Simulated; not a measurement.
### Current across vacuum gaps: Cu(100) / 4.75 Å vacuum / Cu(100) and others

The cell holds 28 atoms: 28 Cu. Its edges and angles: a = 2.556 Å, b = 2.556 Å, c = 65.744 Å, α = 90.0°, β = 90.0°, γ = 90.0°. It derives from Cu. Regions: left lead, 14 atoms (14 Cu); right lead, 14 atoms (14 Cu). Vacuum lies along c.

* method: plane-wave DFT, LDA, PAW files; density and current solved under bias between two reservoirs (Landauer), atoms on ideal sites; PAW set soft_1
* program: unnamed code
* settings of one run: cutoff 420 eV, 8×8×1 k-mesh, Fermi-Dirac occupations, smearing width 0.1 eV, left face Cu(100), right face Cu(100), gap 4.75 A, plane to plane, PAW set soft 1
* cost: 3 runs, 29 min in all on 4 threads of Arm Neoverse V1, shared host (the runs of this entry)
* notes: The program’s warnings: xc potential rough in thin density. On every other k-point the current at 3.25 Å differs by up to 4.3 % (at 0.6 V), a sign, though no proof, that the mesh serves.
* I/V at 0.6 V, gap 3.25 Å: 0.4804 G0 per cell
* I/V at 0.6 V, gap 4.75 Å: 0.07169 G0 per cell
* I/V at 0.6 V, gap 6.5 Å: 0.002718 G0 per cell
* decay constant β over all gaps: 1.60 Å⁻¹
* decay constant β between the two widest gaps: 1.87 Å⁻¹
* apparent barrier ħ²β²/8m from the widest gaps: 3.33 eV

Between the two widest gaps the current (at 0.6 V) falls by a factor of 6.5 per ångström (β = 1.9 Å⁻¹), an apparent barrier of 3.3 eV. The gaps are counted from plane to plane of nuclei.

[Hosts, paths, dates, database ids (printed as entryN), source tags and the programs' standing remarks are cut or masked in the printed files.]
